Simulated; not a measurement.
# Br on Mo(110): change of the work function

How does Br on the hollow site change the work function of Mo(110) as the layer fills?

Method: plane-wave DFT, PBE, built-in PAW.

### 1. The structure

The cell holds 4 atoms: 4 Mo. Cell: a = 2.728 Å, b = 2.728 Å, c = 24.682 Å, α = 90.0°, β = 90.0°, γ = 70.5°. Vacuum lies along c.

Structure file:

```cif
data_structure
_symmetry_space_group_name_H-M 'P 1'
_symmetry_Int_Tables_number 1
_cell_length_a 2.7280
_cell_length_b 2.7280
_cell_length_c 24.6822
_cell_angle_alpha 90.000
_cell_angle_beta 90.000
_cell_angle_gamma 70.529
_cell_volume 173.18
loop_
_atom_site_label
_atom_site_type_symbol
_atom_site_fract_x
_atom_site_fract_y
_atom_site_fract_z
_atom_site_occupancy
Mo1 Mo 0.00000 0.00000 0.36464 1
Mo2 Mo 0.50000 0.50000 0.45488 1
Mo3 Mo 0.00000 0.00000 0.54512 1
Mo4 Mo 0.50000 0.50000 0.63536 1
```

### 2. The clean slab

The bare slab comes first, as the zero from which every change is counted. The two lowest layers are held at bulk places and the upper ones relax. The dipole correction removes the false field that a one-sided slab makes across the periodic vacuum, so each face gets a flat vacuum level of its own.

The input, input.yaml:

```yaml
crystal:
  lattice:
    - [2.2273863607, -1.575, 0.0]
    - [2.2273863607, 1.575, 0.0]
    - [0.0, 0.0, 24.6821590822]
  atoms:
    - { symbol: Mo, position: [0.0, 0.0, 0.3646358477] }
    - { symbol: Mo, position: [0.5, 0.5, 0.4548786159] }
    - { symbol: Mo, position: [0.0, 0.0, 0.5451213841] }
    - { symbol: Mo, position: [0.5, 0.5, 0.6353641523] }
kpoints:
  mp_grid: { grid: [12, 12, 1] }
hamiltonian:
  xc: pbe
scf:
  occupations: { method: fermi_dirac, width: 0.1 }
  convergence: { dr2_threshold: 1.0e-08 }
efield:
  axis: 3
  dipole_correction: true
  ramp_position: 0.97
  ramp_width: 0.06
relax:
  f_tol: 0.02
  max_steps: 60
  constraints: [{ sites: [0, 1] }]
output:
  write_potential: true
  write_density: true
  volumetric_format: npy
```

The run is started by

```
$ dft run input.yaml --threads 4 --pin off --max-ram 16384MiB --backend cpu --events-out ev --progress --plain --runs-dir out
```

Numbers of over 12 decimals in the logs are rounded to 6 here.

The program printed:

```text
Engine: dft, aarch64-unknown-linux-gnu
Pseudopotentials: kind: paw
Pseudopotential: Mo, paw, valence charge 14, recommended cutoff 420 eV (normal), Mo.paw
Functional definition: PBE
  parameter kappa = 0.804
  parameter beta = 0.066725
  exchange = pbe_x(kappa = kappa, mu = beta*pi^2/3)
  correlation = pbe_c(beta = beta)
Crystal: 4 atoms, lattice volume = 173.177 Å³
Basis set: ecut = 420 eV, 3445 PW (Γ), exchange–correlation on 40×40×360 points (8 copies of the dense FFT grid, shifted against one another)
Bands: 34, of which v1, the nominal top of the filled ones, is band 28 counted from 1 (27 counted from 0)
Symmetry: 4 space group operations
k-points: 43 of 144
Non-local potential: Mo, projectors of the file, l = 0: 3, l = 1: 2, l = 2: 2, l = 3: 1
PAW form: soft (Blöchl's): semilocal exchange-correlation on the pseudo side does not see the compensation charge
PAW one-centre angular grid: Mo, 590 points (default); XC on 64 Gauss nodes
Initial density: superposition of atomic densities (neutral atoms: chi_scale 0, normalization atom), corrected by the library's trained network
Initial wavefunctions: pseudopotential atomic-orbital guess
Functional: x = pbe(κ = 0.804, μ = 0.219515), c = pbe(β = 0.066725)
SCF iter   1: F=—  HF=-19821.647128 eV  |F-HF|=—  |Δ(HF+E_count)|=         —  Δρ=3.78e-3  dr2=1.40e-1  ethr=1.77e-3  p=-0.000 e·Å  D=-4.77e-14 V/Å  ΔV_dip=0.00 eV  dr2_dipole=1.17e-6  V_vac-E_F(+/−)=4.86/4.86 eV  ⟨swp⟩=8.9  Hψ=15645  notcnv=0  defer=5
efield: sawtooth ramp at fractional position 0.9700 (set: `efield.ramp_position`, or a place that a band, a saddle search or an elastic batch's reference lends), width 0.0600; the density the first Hamiltonian is built on has a dipole p = -0.000 e·Å; the dipole correction subtracts the counter field D = -4.77e-14 V/Å, which shifts the + side's vacuum level by +0.00 eV against the − side's; the planar-averaged density in the ramp window peaks in size at 1.4e-5 e/Å³
automatic band count: the SCF goes on with 40 bands, as 34 were too few: the levels above may hold too much charge
preconditioner: auto → LDOS  [metal: Δε(μ)=0.026 eV  Ē_g=5.170 eV  σ=0.100 eV  W_gap=0.07  n_scr=16 (ndim 8)  ℏωp=13.8 eV  f_vac=0.563  D(μ)=3.57/eV (n_scr^D=14)  β→1.0]
SCF iter   2: F=—  HF=-19821.643445 eV  |F-HF|=—  |Δ(HF+E_count)|=   3.68e-3  Δρ=1.93e-3  dr2=1.96e-2  ethr=2.50e-4  p=0.000 e·Å  D=4.94e-6 V/Å  ΔV_dip=-0.00 eV  dr2_dipole=1.04e-6  V_vac-E_F(+/−)=4.70/4.70 eV  ⟨swp⟩=2.1  Hψ=2763  notcnv=0  defer=21
SCF iter   3: F=—  HF=-19821.641432 eV  |F-HF|=—  |Δ(HF+E_count)|=   2.01e-3  Δρ=5.02e-4  dr2=1.45e-3  ethr=3.50e-5  p=0.000 e·Å  D=3.71e-6 V/Å  ΔV_dip=-0.00 eV  dr2_dipole=1.26e-7  V_vac-E_F(+/−)=4.72/4.72 eV  ⟨swp⟩=2.2  Hψ=2388  notcnv=0  defer=21
SCF iter   4: F=—  HF=-19821.641192 eV  |F-HF|=—  |Δ(HF+E_count)|=   2.41e-4  Δρ=1.36e-4  dr2=7.48e-5  ethr=2.60e-6  p=0.000 e·Å  D=1.73e-6 V/Å  ΔV_dip=-0.00 eV  dr2_dipole=3.26e-8  V_vac-E_F(+/−)=4.71/4.71 eV  ⟨swp⟩=3.0  Hψ=2598  notcnv=0  defer=21
SCF iter   5: F=—  HF=-19821.641212 eV  |F-HF|=—  |Δ(HF+E_count)|=   2.06e-5  Δρ=3.96e-5  dr2=6.14e-6  ethr=1.34e-7  p=0.000 e·Å  D=1.84e-7 V/Å  ΔV_dip=-0.00 eV  dr2_dipole=7.59e-10  V_vac-E_F(+/−)=4.70/4.70 eV  ⟨swp⟩=2.6  Hψ=2473  notcnv=0  defer=21
SCF iter   6: F=—  HF=-19821.641292 eV  |F-HF|=—  |Δ(HF+E_count)|=   7.97e-5  Δρ=1.55e-5  dr2=8.69e-7  ethr=1.10e-8  p=-0.000 e·Å  D=-9.75e-8 V/Å  ΔV_dip=0.00 eV  dr2_dipole=2.59e-12  V_vac-E_F(+/−)=4.70/4.70 eV  ⟨swp⟩=2.1  Hψ=2413  notcnv=0  defer=21
SCF iter   7: F=—  HF=-19821.641293 eV  |F-HF|=—  |Δ(HF+E_count)|=   4.78e-7  Δρ=4.02e-6  dr2=7.38e-8  ethr=1.55e-9  p=-0.000 e·Å  D=-1.25e-7 V/Å  ΔV_dip=0.00 eV  dr2_dipole=3.69e-11  V_vac-E_F(+/−)=4.69/4.69 eV  ⟨swp⟩=2.1  Hψ=2303  notcnv=0  defer=21
SCF iter   8: F=-19821.641293 eV  HF=-19821.641293 eV  |F-HF|=4.27e-9  |Δ(HF+E_count)|=   8.39e-8  Δρ=1.47e-6  dr2=6.62e-9  ethr=1.79e-11  p=-0.000 e·Å  D=-2.43e-8 V/Å  ΔV_dip=0.00 eV  dr2_dipole=1.83e-12  V_vac-E_F(+/−)=4.69/4.69 eV  ⟨swp⟩=10.7  Hψ=11440  notcnv=0
SCF 1 converged in 8 iterations: F = -19821.641293 eV  dr2 = 6.62e-9
  greatest PAW one-centre occupation: 0.998 electrons in one spin orbital (limit 2), on the Mo atom at site 0 (counted from 0), in its partial waves of l = 0
relax step   1: F+E_penalty+E_count = -19821.64129266 eV  Δ(F+E_penalty+E_count) = +0.000e0 eV  max|allowed force component| = 6.071e-1 eV/Å  Δτ_max = 0.0000 Å  (8 SCF iters, accepted)
Bands: 40, of which v1, the nominal top of the filled ones, is band 28 counted from 1 (27 counted from 0)
Initial density: handed on by an earlier stage of this run
Initial wavefunctions: those handed on with the density
iter 1 solved again at ethr=6.81e-4 eV; its pass at ethr=3.10e-3 eV (dr2=3.81e-1 eV) is discarded
SCF iter   1: F=—  HF=-19821.655302 eV  |F-HF|=—  |Δ(HF+E_count)|=         —  Δρ=9.01e-3  dr2=3.79e-1  ethr=6.81e-4  p=0.000 e·Å  D=7.11e-7 V/Å  ΔV_dip=-0.00 eV  dr2_dipole=2.16e-3  V_vac-E_F(+/−)=4.71/4.71 eV  ⟨swp⟩=1.6  Hψ=6582  notcnv=0  defer=26
efield: sawtooth ramp at fractional position 0.9700 (set: `efield.ramp_position`, or a place that a band, a saddle search or an elastic batch's reference lends), width 0.0600; the density the first Hamiltonian is built on has a dipole p = 0.000 e·Å; the dipole correction subtracts the counter field D = 7.11e-7 V/Å, which shifts the + side's vacuum level by -0.00 eV against the − side's; the planar-averaged density in the ramp window peaks in size at 3.6e-6 e/Å³
preconditioner: auto → LDOS  [metal: Δε(μ)=0.032 eV  Ē_g=5.280 eV  σ=0.100 eV  W_gap=0.08  n_scr=16 (ndim 8)  ℏωp=13.8 eV  f_vac=0.569  D(μ)=3.64/eV (n_scr^D=14)  β→1.0]
SCF iter   2: F=—  HF=-19821.637650 eV  |F-HF|=—  |Δ(HF+E_count)|=   1.77e-2  Δρ=4.01e-3  dr2=1.08e-1  ethr=6.78e-4  p=0.007 e·Å  D=7.44e-3 V/Å  ΔV_dip=-0.18 eV  dr2_dipole=1.22e-3  V_vac-E_F(+/−)=4.51/4.69 eV  ⟨swp⟩=2.3  Hψ=2710  notcnv=0  defer=26
SCF iter   3: F=—  HF=-19821.629266 eV  |F-HF|=—  |Δ(HF+E_count)|=   8.38e-3  Δρ=1.79e-3  dr2=1.82e-2  ethr=1.92e-4  p=0.006 e·Å  D=6.37e-3 V/Å  ΔV_dip=-0.16 eV  dr2_dipole=2.87e-4  V_vac-E_F(+/−)=4.55/4.71 eV  ⟨swp⟩=2.4  Hψ=3010  notcnv=0  defer=26
SCF iter   4: F=—  HF=-19821.625514 eV  |F-HF|=—  |Δ(HF+E_count)|=   3.75e-3  Δρ=4.20e-4  dr2=7.00e-4  ethr=3.26e-5  p=0.007 e·Å  D=7.29e-3 V/Å  ΔV_dip=-0.18 eV  dr2_dipole=1.75e-5  V_vac-E_F(+/−)=4.52/4.70 eV  ⟨swp⟩=3.0  Hψ=2790  notcnv=0  defer=26
[...]
SCF iter   2: F=—  HF=-19821.665870 eV  |F-HF|=—  |Δ(HF+E_count)|=   3.93e-3  Δρ=2.32e-3  dr2=4.41e-2  ethr=1.98e-4  p=0.006 e·Å  D=6.20e-3 V/Å  ΔV_dip=-0.15 eV  dr2_dipole=3.08e-3  V_vac-E_F(+/−)=4.55/4.71 eV  ⟨swp⟩=2.0  Hψ=2812  notcnv=0  defer=26
SCF iter   3: F=—  HF=-19821.662933 eV  |F-HF|=—  |Δ(HF+E_count)|=   2.94e-3  Δρ=8.29e-4  dr2=4.40e-3  ethr=7.87e-5  p=0.006 e·Å  D=6.03e-3 V/Å  ΔV_dip=-0.15 eV  dr2_dipole=6.38e-4  V_vac-E_F(+/−)=4.55/4.70 eV  ⟨swp⟩=2.0  Hψ=2291  notcnv=0  defer=26
SCF iter   4: F=—  HF=-19821.662283 eV  |F-HF|=—  |Δ(HF+E_count)|=   6.51e-4  Δρ=2.74e-4  dr2=4.17e-4  ethr=7.86e-6  p=0.005 e·Å  D=5.31e-3 V/Å  ΔV_dip=-0.13 eV  dr2_dipole=6.02e-5  V_vac-E_F(+/−)=4.57/4.70 eV  ⟨swp⟩=3.5  Hψ=3106  notcnv=0  defer=26
SCF iter   5: F=—  HF=-19821.662246 eV  |F-HF|=—  |Δ(HF+E_count)|=   3.68e-5  Δρ=7.82e-5  dr2=1.95e-5  ethr=7.45e-7  p=0.005 e·Å  D=5.03e-3 V/Å  ΔV_dip=-0.12 eV  dr2_dipole=1.51e-6  V_vac-E_F(+/−)=4.57/4.70 eV  ⟨swp⟩=2.5  Hψ=2546  notcnv=0  defer=26
SCF iter   6: F=—  HF=-19821.662253 eV  |F-HF|=—  |Δ(HF+E_count)|=   7.25e-6  Δρ=2.97e-5  dr2=1.84e-6  ethr=3.47e-8  p=0.005 e·Å  D=4.92e-3 V/Å  ΔV_dip=-0.12 eV  dr2_dipole=6.05e-9  V_vac-E_F(+/−)=4.57/4.70 eV  ⟨swp⟩=2.1  Hψ=2333  notcnv=0  defer=26
SCF iter   7: F=—  HF=-19821.662328 eV  |F-HF|=—  |Δ(HF+E_count)|=   7.45e-5  Δρ=1.27e-5  dr2=5.17e-7  ethr=3.28e-9  p=0.005 e·Å  D=4.84e-3 V/Å  ΔV_dip=-0.12 eV  dr2_dipole=2.83e-8  V_vac-E_F(+/−)=4.58/4.70 eV  ⟨swp⟩=2.1  Hψ=2436  notcnv=0  defer=26
SCF iter   8: F=—  HF=-19821.662328 eV  |F-HF|=—  |Δ(HF+E_count)|=   8.29e-8  Δρ=2.78e-6  dr2=3.22e-8  ethr=9.24e-10  p=0.005 e·Å  D=4.83e-3 V/Å  ΔV_dip=-0.12 eV  dr2_dipole=1.60e-9  V_vac-E_F(+/−)=4.58/4.70 eV  ⟨swp⟩=2.8  Hψ=3061  notcnv=0  defer=26
SCF iter   9: F=-19821.662328 eV  HF=-19821.662328 eV  |F-HF|=6.62e-9  |Δ(HF+E_count)|=   1.90e-8  Δρ=8.02e-7  dr2=1.26e-9  ethr=1.79e-11  p=0.005 e·Å  D=4.82e-3 V/Å  ΔV_dip=-0.12 eV  dr2_dipole=8.06e-15  V_vac-E_F(+/−)=4.58/4.70 eV  ⟨swp⟩=10.1  Hψ=11130  notcnv=0
SCF 3 converged in 9 iterations: F = -19821.662328 eV  dr2 = 1.26e-9
relax step   3: F+E_penalty+E_count = -19821.66232783 eV  Δ(F+E_penalty+E_count) = -2.104e-2 eV  max|allowed force component| = 1.718e-1 eV/Å  Δτ_max = 0.0695 Å  (9 SCF iters, accepted)
SCF iter   1: F=—  HF=-19821.663916 eV  |F-HF|=—  |Δ(HF+E_count)|=         —  Δρ=8.39e-4  dr2=3.50e-3  ethr=6.23e-5  p=0.005 e·Å  D=4.82e-3 V/Å  ΔV_dip=-0.12 eV  dr2_dipole=1.17e-4  V_vac-E_F(+/−)=4.57/4.69 eV  ⟨swp⟩=2.4  Hψ=3395  notcnv=0  defer=26
efield: sawtooth ramp at fractional position 0.9700 (set: `efield.ramp_position`, or a place that a band, a saddle search or an elastic batch's reference lends), width 0.0600; the density the first Hamiltonian is built on has a dipole p = 0.005 e·Å; the dipole correction subtracts the counter field D = 4.82e-3 V/Å, which shifts the + side's vacuum level by -0.12 eV against the − side's; the planar-averaged density in the ramp window peaks in size at 4.2e-6 e/Å³
preconditioner: auto → LDOS  [metal: Δε(μ)=0.010 eV  Ē_g=5.198 eV  σ=0.100 eV  W_gap=0.02  n_scr=16 (ndim 8)  ℏωp=13.8 eV  f_vac=0.567  D(μ)=3.47/eV (n_scr^D=14)  β→1.0]
SCF iter   2: F=—  HF=-19821.663778 eV  |F-HF|=—  |Δ(HF+E_count)|=   1.38e-4  Δρ=4.26e-4  dr2=1.37e-3  ethr=6.24e-6  p=0.004 e·Å  D=4.06e-3 V/Å  ΔV_dip=-0.10 eV  dr2_dipole=2.10e-5  V_vac-E_F(+/−)=4.60/4.70 eV  ⟨swp⟩=2.0  Hψ=2569  notcnv=0  defer=26
SCF iter   3: F=—  HF=-19821.663680 eV  |F-HF|=—  |Δ(HF+E_count)|=   9.75e-5  Δρ=1.70e-4  dr2=1.67e-4  ethr=2.44e-6  p=0.004 e·Å  D=4.18e-3 V/Å  ΔV_dip=-0.10 eV  dr2_dipole=3.14e-6  V_vac-E_F(+/−)=4.59/4.69 eV  ⟨swp⟩=2.0  Hψ=2242  notcnv=0  defer=26
SCF iter   4: F=—  HF=-19821.663648 eV  |F-HF|=—  |Δ(HF+E_count)|=   3.23e-5  Δρ=4.02e-5  dr2=5.53e-6  ethr=2.98e-7  p=0.004 e·Å  D=4.07e-3 V/Å  ΔV_dip=-0.10 eV  dr2_dipole=5.62e-7  V_vac-E_F(+/−)=4.60/4.70 eV  ⟨swp⟩=3.4  Hψ=3040  notcnv=0  defer=26
SCF iter   5: F=—  HF=-19821.663725 eV  |F-HF|=—  |Δ(HF+E_count)|=   7.67e-5  Δρ=1.23e-5  dr2=5.71e-7  ethr=9.88e-9  p=0.004 e·Å  D=3.99e-3 V/Å  ΔV_dip=-0.10 eV  dr2_dipole=4.19e-8  V_vac-E_F(+/−)=4.60/4.70 eV  ⟨swp⟩=2.7  Hψ=2627  notcnv=0  defer=26
SCF iter   6: F=—  HF=-19821.663725 eV  |F-HF|=—  |Δ(HF+E_count)|=   2.10e-7  Δρ=3.79e-6  dr2=5.79e-8  ethr=1.02e-9  p=0.004 e·Å  D=3.95e-3 V/Å  ΔV_dip=-0.10 eV  dr2_dipole=2.24e-9  V_vac-E_F(+/−)=4.60/4.70 eV  ⟨swp⟩=2.3  Hψ=2351  notcnv=0  defer=26
SCF iter   7: F=-19821.663725 eV  HF=-19821.663725 eV  |F-HF|=3.88e-9  |Δ(HF+E_count)|=   3.93e-8  Δρ=1.56e-6  dr2=8.52e-9  ethr=1.79e-11  p=0.004 e·Å  D=3.94e-3 V/Å  ΔV_dip=-0.10 eV  dr2_dipole=2.54e-10  V_vac-E_F(+/−)=4.60/4.70 eV  ⟨swp⟩=10.8  Hψ=11535  notcnv=0
SCF 4 converged in 7 iterations: F = -19821.663725 eV  dr2 = 8.52e-9
relax step   4: F+E_penalty+E_count = -19821.66372504 eV  Δ(F+E_penalty+E_count) = -1.397e-3 eV  max|allowed force component| = 6.160e-3 eV/Å  Δτ_max = 0.0105 Å  (7 SCF iters, accepted)
NSCF: frozen V_eff on 43 k-points
the band table was solved once a step of the walk had ended and its energy, with any forces and stress, was formed, with the checks that follow a solve (8320 applications of the Hamiltonian). They found nothing against the state; the energy, forces and stress were not computed again (output.eigenvalues in the input reference)
SCF converged after 7 iterations
Free energy (F): -19821.663725 eV
Harris-Foulkes:  -19821.663725 eV  (|F-HF|=3.88e-9)
Internal energy: -19821.546906 eV  (E = F + TS)
E sigma→0 (E₀):  -19821.605316 eV
Entropy (-TS):   -0.116819 eV (-29.205 meV/atom)
Fermi energy:    4.749028 eV
Dipole field:    D = 0.003959 V/Å  (p = 0.003789 e·Å, saw-weighted, corrected)
Work function:   Φ+ = 4.5981 eV   Φ− = 4.6959 eV
Levels:          The Fermi level and band energies are counted from a zero that moves with the ramp; work functions are not
--- Per-component energies (eV) ---
  E_band       = -1128.803101
  E_kinetic    = 1758.636077
  E_local      = -73076.344926  (includes V_loc(G=0)·N_el)
  E_nonlocal   = 573.008626
  E_hartree    = 35551.714988
  E_xc         = -730.509318
  E_vxc        = -911.323818  (∫ρ·V_xc dr)
  E_paw        = -12805.328642  (= ΣΔE_a)
  E_vpaw       = -576.218629  (= ΣTr[D̂ρ^β])
  E_aug_tail   = 0.000170  (compensation charges beyond the density's cutoff)
  E_efield     = 0.000007  (sawtooth field / dipole correction)
  E_vefield    = 0.002053  (∫n·V_field dr)
  E_ewald      = 28907.276112
  E_smearing   = -0.116819  (= −TS)
  E_closure    = -0.000000  (closes the sum)
  Σ components = -19821.663725   (vs F -19821.663725, Δ=0.00e0)
--- Forces (eV/Å), atoms counted from 1 ---
  atom   1  Mo     0.00000000     0.00000000     0.48968382
  atom   2  Mo     0.00000000    -0.00000000    -0.48732685
  atom   3  Mo     0.00000000    -0.00000000    -0.00615989
  atom   4  Mo     0.00000000     0.00000000     0.00374740
  max |Σ_I F_I| component: 5.55e-5 eV/Å
--- Band table (eV; the first three rows and the last of 43) ---
  k-point 0: bands = [... 24 lower, 3.2679, 3.3587, 3.5222, 3.7666, 4.8655, 5.1015, 5.8499, 5.9160, ... 8 higher]
  k-point 1: bands = [... 24 lower, 3.1262, 3.2374, 3.5562, 3.9741, 4.5550, 5.1890, 5.4643, 5.7715, ... 8 higher]
  k-point 2: bands = [... 24 lower, 2.9540, 3.0742, 3.7021, 3.9784, 4.4501, 4.6794, 5.6510, 5.7078, ... 8 higher]
  k-point 42: bands = [... 24 lower, 3.2412, 5.2680, 5.2859, 5.5507, 5.7353, 6.1980, 7.4154, 7.7054, ... 8 higher]
--- Relaxed structure (4 steps of the walk, 3 accepted, 0 SCFs on fresh bases) ---
  F+E_penalty+E_count = -19821.66372504 eV   max|allowed force component| = 6.160e-3 eV/Å
  atoms:
    - { symbol: Mo, position: [0.0, 0.0, 0.364636] }
    - { symbol: Mo, position: [0.500000, 0.500000, 0.454879] }
    - { symbol: Mo, position: [-3.9180990042764115e-19, 3.9180990042764115e-19, 0.546022] }
    - { symbol: Mo, position: [0.500000, 0.500000, 0.632974] }
```

It took 26 s on 4 threads of Arm Neoverse V1, shared host; peak memory 0.58 GiB.

Relaxation path:

```
step  energy less that of the first step (eV)  largest force component (eV/Å)
   1                                   0.0000                          0.6071
   2                                   0.0156                          0.8030
   3                                  -0.0210                          0.1718
   4                                  -0.0224                          0.0062
```

Relaxation step 2 was tried and not accepted.

Forces are held to the 4 operations that the run works with; a distortion that breaks them can't arise in this run.

The atoms that moved most (Å):

```
atom     dx     dy      dz  length
 Mo4  0.000  0.000  -0.059   0.059
 Mo3  0.000  0.000   0.022   0.022
```

Numbers from this step:

| Quantity | Value |
| --- | --- |
| energy at zero smearing | -19821.6053 eV |
| work function, upper face | 4.598 eV |
| work function, lower face | 4.696 eV |
| dipole along the normal | 0.003789 e·Å |
| step between the vacuum levels | -0.09771 eV |

Running mean over 2.227 Å of the planar mean; the ramp of the sawtooth is left out. Table of electron's electrostatic potential energy less the Fermi level by z:

```
z (Å)  electron's electrostatic potential energy less the Fermi level (eV)
  3.5                                                                 4.70
  4.0                                                                 4.69
  4.5                                                                 4.69
  5.0                                                                 4.68
  5.5                                                                 4.65
  6.0                                                                 4.55
  6.5                                                                 4.23
  7.0                                                                 3.21
  7.5                                                               -0.134
  8.0                                                                -5.98
  8.5                                                                -10.8
  9.0                                                                -12.4
  9.5                                                                -12.6
 10.0                                                                -12.7
 10.5                                                                -12.8
 11.0                                                                -12.9
 11.5                                                                -12.9
 12.0                                                                -12.7
 12.5                                                                -12.7
 13.0                                                                -12.8
 13.5                                                                -13.0
 14.0                                                                -13.4
 14.5                                                                -13.7
 15.0                                                                -13.3
 15.5                                                                -12.7
 16.0                                                                -11.5
 16.5                                                                -7.48
 17.0                                                                -1.49
 17.5                                                                 2.59
 18.0                                                                 3.99
 18.5                                                                 4.41
 19.0                                                                 4.54
 19.5                                                                 4.58
 20.0                                                                 4.59
 20.5                                                                 4.60
 21.0                                                                 4.60
 21.5                                                                 4.60
```

The relaxation took 4 steps and lowered the energy by 0.022 eV; the largest force on the free atoms ends at 0.0062 eV/Å.

The work function of the upper face is 4.60 eV.

[end of part 1 of 4]

[Logs are printed without paths, hosts, clocks, repeated set-up lines and the standing remarks that a program may print on its own settings, such as how far it seeks lower states.]

[Hosts, paths, dates, database ids (printed as entryN), source tags and the programs' standing remarks are cut or masked in the printed files.]

[Maps of the electrostatic potential energy from the program leave out the sawtooth potential of an applied field or a dipole correction, so their vacuum need not be flat; planar profiles and work functions include it.]
